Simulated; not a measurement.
## Li on Cu(111): change of the work function

How does Li on the fcc site change the work function of Cu(111) as the layer fills?

Method: plane-wave DFT, PBE, built-in PAW.

### Step 1. Set-up

The cell holds 4 atoms: 4 Cu. Cell: a = 2.553 Å, b = 2.553 Å, c = 24.253 Å, α = 90.0°, β = 90.0°, γ = 60.0°. Vacuum lies along c.

Coordinates:

```cif
data_structure
_symmetry_space_group_name_H-M 'P 1'
_symmetry_Int_Tables_number 1
_cell_length_a 2.5527
_cell_length_b 2.5527
_cell_length_c 24.2527
_cell_angle_alpha 90.000
_cell_angle_beta 90.000
_cell_angle_gamma 60.000
_cell_volume 136.86
loop_
_atom_site_label
_atom_site_type_symbol
_atom_site_fract_x
_atom_site_fract_y
_atom_site_fract_z
_atom_site_occupancy
Cu1 Cu 0.00000 0.00000 0.37109 1
Cu2 Cu 0.33333 0.33333 0.45703 1
Cu3 Cu 0.66667 0.66667 0.54297 1
Cu4 Cu 0.00000 0.00000 0.62891 1
```

### Step 2. The clean slab

The bare slab comes first, as the zero from which every change is counted. The two lowest layers are held at bulk places and the upper ones relax. The dipole correction removes the false field that a one-sided slab makes across the periodic vacuum, so each face gets a flat vacuum level of its own.

File input.yaml:

```yaml
crystal:
  lattice:
    - [2.5526554801, 0.0, 0.0]
    - [1.27632774, 2.2106644929, 0.0]
    - [0.0, 0.0, 24.2527034153]
  atoms:
    - { symbol: Cu, position: [0.0, 0.0, 0.3710926508] }
    - { symbol: Cu, position: [0.3333333333, 0.3333333333, 0.4570308836] }
    - { symbol: Cu, position: [0.6666666667, 0.6666666667, 0.5429691164] }
    - { symbol: Cu, position: [0.0, 0.0, 0.6289073492] }
kpoints:
  mp_grid: { grid: [12, 12, 1] }
hamiltonian:
  xc: pbe
scf:
  occupations: { method: fermi_dirac, width: 0.1 }
  convergence: { dr2_threshold: 1.0e-08 }
efield:
  axis: 3
  dipole_correction: true
  ramp_position: 0.97
  ramp_width: 0.06
relax:
  f_tol: 0.02
  max_steps: 60
  constraints: [{ sites: [0, 1] }]
output:
  write_potential: true
  write_density: true
  volumetric_format: npy
```

Launch:

```bash
$ dft run input.yaml --threads 4 --pin off --max-ram 16384MiB --backend cpu --events-out ev --progress --plain --runs-dir out
```

Numbers of over 12 decimals in the logs are rounded to 6 here.

The program printed:

```text
Engine: dft, aarch64-unknown-linux-gnu
Pseudopotentials: kind: paw
Pseudopotential: Cu, paw, valence charge 19, recommended cutoff 420 eV (normal), Cu.paw
Functional definition: PBE
  parameter kappa = 0.804
  parameter beta = 0.066725
  exchange = pbe_x(kappa = kappa, mu = beta*pi^2/3)
  correlation = pbe_c(beta = beta)
Crystal: 4 atoms, lattice volume = 136.860 Å³
Basis set: ecut = 420 eV, 2739 PW (Γ), exchange–correlation on 36×36×360 points (8 copies of the dense FFT grid, shifted against one another)
Bands: 46, of which v1, the nominal top of the filled ones, is band 38 counted from 1 (37 counted from 0)
Symmetry: 6 space group operations
k-points: 19 of 144 (time reversal used)
Non-local potential: Cu, projectors of the file, l = 0: 3, l = 1: 2, l = 2: 3, l = 3: 1
PAW form: soft (Blöchl's): semilocal exchange-correlation on the pseudo side does not see the compensation charge
PAW one-centre angular grid: Cu, 590 points (default); XC on 64 Gauss nodes
Initial density: superposition of atomic densities (neutral atoms: chi_scale 0, normalization atom), corrected by the library's trained network
Initial wavefunctions: pseudopotential atomic-orbital guess
Functional: x = pbe(κ = 0.804, μ = 0.219515), c = pbe(β = 0.066725)
SCF iter   1: F=—  HF=-26499.782585 eV  |F-HF|=—  |Δ(HF+E_count)|=         —  Δρ=1.47e-3  dr2=6.66e-3  ethr=1.77e-3  p=0.000 e·Å  D=5.28e-14 V/Å  ΔV_dip=-0.00 eV  dr2_dipole=2.84e-8  V_vac-E_F(+/−)=4.73/4.73 eV  ⟨swp⟩=8.5  Hψ=3842  notcnv=0  defer=14
efield: sawtooth ramp at fractional position 0.9700 (set: `efield.ramp_position`, or a place that a band, a saddle search or an elastic batch's reference lends), width 0.0600; the density the first Hamiltonian is built on has a dipole p = 0.000 e·Å; the dipole correction subtracts the counter field D = 5.28e-14 V/Å, which shifts the + side's vacuum level by -0.00 eV against the − side's; the planar-averaged density in the ramp window peaks in size at 4.1e-5 e/Å³
preconditioner: auto → LDOS  [insulator: Δε(μ)=0.354 eV  Ē_g=8.430 eV  σ=0.100 eV  W_gap=0.62  n_scr=18 (ndim 8)  ℏωp=21.1 eV  f_vac=0.614  D(μ)=1.13/eV (n_scr^D=8)  ε∞_Penn≈7.2  β→1.0]
SCF iter   2: F=—  HF=-26499.789734 eV  |F-HF|=—  |Δ(HF+E_count)|=   7.15e-3  Δρ=2.64e-3  dr2=1.12e-2  ethr=8.77e-6  p=0.000 e·Å  D=7.48e-6 V/Å  ΔV_dip=-0.00 eV  dr2_dipole=6.76e-8  V_vac-E_F(+/−)=4.82/4.82 eV  ⟨swp⟩=2.9  Hψ=2151  notcnv=0  defer=27
SCF iter   3: F=—  HF=-26499.788157 eV  |F-HF|=—  |Δ(HF+E_count)|=   1.58e-3  Δρ=2.15e-3  dr2=3.58e-3  ethr=8.77e-6  p=-0.000 e·Å  D=-6.61e-6 V/Å  ΔV_dip=0.00 eV  dr2_dipole=3.88e-9  V_vac-E_F(+/−)=4.78/4.78 eV  ⟨swp⟩=2.1  Hψ=1535  notcnv=0  defer=27
SCF iter   4: F=—  HF=-26499.787339 eV  |F-HF|=—  |Δ(HF+E_count)|=   8.18e-4  Δρ=2.43e-4  dr2=1.31e-4  ethr=4.72e-6  p=-0.000 e·Å  D=-1.37e-6 V/Å  ΔV_dip=0.00 eV  dr2_dipole=1.46e-9  V_vac-E_F(+/−)=4.77/4.77 eV  ⟨swp⟩=2.0  Hψ=1282  notcnv=0  defer=27
SCF iter   5: F=—  HF=-26499.787325 eV  |F-HF|=—  |Δ(HF+E_count)|=   1.44e-5  Δρ=1.75e-4  dr2=3.18e-5  ethr=1.73e-7  p=-0.000 e·Å  D=-7.33e-8 V/Å  ΔV_dip=0.00 eV  dr2_dipole=8.30e-13  V_vac-E_F(+/−)=4.78/4.78 eV  ⟨swp⟩=2.1  Hψ=1339  notcnv=0  defer=27
SCF iter   6: F=—  HF=-26499.787338 eV  |F-HF|=—  |Δ(HF+E_count)|=   1.32e-5  Δρ=1.60e-4  dr2=2.49e-5  ethr=4.18e-8  p=0.000 e·Å  D=1.04e-7 V/Å  ΔV_dip=-0.00 eV  dr2_dipole=1.87e-12  V_vac-E_F(+/−)=4.78/4.78 eV  ⟨swp⟩=2.3  Hψ=1426  notcnv=0  defer=27
SCF iter   7: F=—  HF=-26499.787336 eV  |F-HF|=—  |Δ(HF+E_count)|=   1.60e-6  Δρ=5.82e-5  dr2=3.29e-6  ethr=3.27e-8  p=0.000 e·Å  D=4.69e-8 V/Å  ΔV_dip=-0.00 eV  dr2_dipole=3.96e-12  V_vac-E_F(+/−)=4.78/4.78 eV  ⟨swp⟩=2.3  Hψ=1131  notcnv=0  defer=27
SCF iter   8: F=—  HF=-26499.787328 eV  |F-HF|=—  |Δ(HF+E_count)|=   7.87e-6  Δρ=1.25e-5  dr2=1.97e-7  ethr=4.33e-9  p=-0.000 e·Å  D=-1.05e-8 V/Å  ΔV_dip=0.00 eV  dr2_dipole=2.53e-13  V_vac-E_F(+/−)=4.78/4.78 eV  ⟨swp⟩=2.1  Hψ=1227  notcnv=0  defer=27
SCF iter   9: F=-26499.787329 eV  HF=-26499.787329 eV  |F-HF|=4.33e-9  |Δ(HF+E_count)|=   1.91e-7  Δρ=2.15e-6  dr2=4.92e-9  ethr=1.32e-11  p=0.000 e·Å  D=1.18e-7 V/Å  ΔV_dip=-0.00 eV  dr2_dipole=2.32e-12  V_vac-E_F(+/−)=4.79/4.79 eV  ⟨swp⟩=8.4  Hψ=6816  notcnv=0
SCF 1 converged in 9 iterations: F = -26499.787329 eV  dr2 = 4.92e-9
  greatest PAW one-centre occupation: 1.000 electrons in one spin orbital (limit 2), on the Cu atom at site 3 (counted from 0), in its partial waves of l = 0
relax step   1: F+E_penalty+E_count = -26499.78732861 eV  Δ(F+E_penalty+E_count) = +0.000e0 eV  max|allowed force component| = 1.263e-2 eV/Å  Δτ_max = 0.0000 Å  (9 SCF iters, accepted)
NSCF: frozen V_eff on 19 k-points
the band table was solved once a step of the walk had ended and its energy, with any forces and stress, was formed, with the checks that follow a solve (4565 applications of the Hamiltonian). They found nothing against the state; the energy, forces and stress were not computed again (output.eigenvalues in the input reference)
WARN: The input density's exchange-correlation potential varies sharply where the density is thin. Do not read a vacuum level from v_tot or v_xc, or from such a field of the output density. On a cell that repeats whose density bears no net charge and no dipole along the vacuum's axis use v_es (v_loc + v_h of the components); under efield.dipole_correction with no amplitude use v_es + v_field, which holds any external [...]
SCF converged after 9 iterations
Free energy (F): -26499.787329 eV
Harris-Foulkes:  -26499.787329 eV  (|F-HF|=4.33e-9)
Internal energy: -26499.748950 eV  (E = F + TS)
E sigma→0 (E₀):  -26499.768139 eV
Entropy (-TS):   -0.038378 eV (-9.595 meV/atom)
Fermi energy:    2.702448 eV
Dipole field:    D = -0.000002 V/Å  (p = -0.000002 e·Å, saw-weighted, corrected)
Work function:   Φ+ = 4.7859 eV   Φ− = 4.7858 eV
Levels:          The Fermi level and band energies are counted from a zero that moves with the ramp; work functions are not
--- Per-component energies (eV) ---
  E_band       = -2495.104486
  E_kinetic    = 1198.592196
  E_local      = -181627.940614  (includes V_loc(G=0)·N_el)
  E_nonlocal   = 1563.718189
  E_hartree    = 89322.477505
  E_xc         = -355.976173
  E_vxc        = -459.154347  (∫ρ·V_xc dr)
  E_paw        = -6655.772123  (= ΣΔE_a)
  E_vpaw       = -1815.295434  (= ΣTr[D̂ρ^β])
  E_aug_tail   = 0.001085  (compensation charges beyond the density's cutoff)
  E_efield     = 0.000000  (sawtooth field / dipole correction)
  E_vefield    = 0.000000  (∫n·V_field dr)
  E_ewald      = 70055.150985
  E_smearing   = -0.038378  (= −TS)
  E_closure    = -0.000000  (closes the sum)
  Σ components = -26499.787329   (vs F -26499.787329, Δ=0.00e0)
--- Forces (eV/Å), atoms counted from 1 ---
  atom   1  Cu     0.00000000     0.00000000     0.01262881
  atom   2  Cu     0.00000000     0.00000000     0.00864269
  atom   3  Cu    -0.00000000     0.00000000    -0.00864295
  atom   4  Cu     0.00000000    -0.00000000    -0.01263010
  max |Σ_I F_I| component: 1.56e-6 eV/Å
--- Band table (eV; the first three rows and the last of 19) ---
  k-point 0: bands = [... 34 lower, 0.7015, 0.9883, 0.9883, 1.1278, 1.1278, 1.4792, 2.4508, 6.9317, ... 4 higher]
  k-point 1: bands = [... 34 lower, 0.7069, 0.7722, 0.9591, 0.9858, 1.1309, 1.9111, 3.0010, 7.1104, ... 4 higher]
  k-point 2: bands = [... 34 lower, 0.6428, 0.7099, 0.9780, 1.1384, 1.2113, 2.6414, 4.1277, 7.6456, ... 4 higher]
  k-point 18: bands = [... 34 lower, 1.0442, 1.0505, 6.1270, 6.3749, 6.3749, 7.1516, 7.1516, 7.9011, ... 4 higher]
--- Relaxed structure (1 steps of the walk, 1 accepted, 0 SCFs on fresh bases) ---
  F+E_penalty+E_count = -26499.78732861 eV   max|allowed force component| = 1.263e-2 eV/Å
  atoms:
    - { symbol: Cu, position: [0.0, 0.0, 0.3710926508] }
    - { symbol: Cu, position: [0.333333, 0.333333, 0.4570308836] }
    - { symbol: Cu, position: [0.666667, 0.666667, 0.5429691164] }
    - { symbol: Cu, position: [0.0, 0.0, 0.6289073492] }
```

Wall time 5.4 s (4 threads of Arm Neoverse V2, shared host); peak memory 0.46 GiB.

No atom moved by 0.005 Å in the relaxation.

This step gave:

```
energy at zero smearing   : -26499.7681 eV
work function, upper face : 4.786 eV
dipole along the normal   : -1.78e-6 e·Å
```

Running mean over 2.084 Å of the planar mean; the ramp of the sawtooth is left out. Table of electron's electrostatic potential energy less the Fermi level by z:

```csv
z (Å),electron's electrostatic potential energy less the Fermi level (eV)
3.0,4.79
3.5,4.79
4.0,4.79
4.5,4.78
5.0,4.78
5.5,4.77
6.0,4.73
6.5,4.60
7.0,4.11
7.5,2.00
8.0,-2.75
8.5,-7.12
9.0,-8.54
9.5,-8.74
10.0,-8.78
10.5,-8.81
11.0,-8.83
11.5,-8.82
12.0,-8.81
12.5,-8.81
13.0,-8.82
13.5,-8.82
14.0,-8.79
14.5,-8.76
15.0,-8.69
15.5,-8.16
16.0,-5.25
16.5,-0.203
17.0,3.41
17.5,4.43
18.0,4.68
18.5,4.76
19.0,4.78
19.5,4.78
20.0,4.79
20.5,4.79
21.0,4.79
```

The work function of the upper face is 4.79 eV.

(Continued in part 2 of 4.)

[Logs are printed without paths, hosts, clocks, repeated set-up lines and the standing remarks that a program may print on its own settings, such as how far it seeks lower states.]

[Hosts, paths, dates, database ids (printed as entryN), source tags and the programs' standing remarks are cut or masked in the printed files.]

[Maps of the electrostatic potential energy from the program leave out the sawtooth potential of an applied field or a dipole correction, so their vacuum need not be flat; planar profiles and work functions include it.]
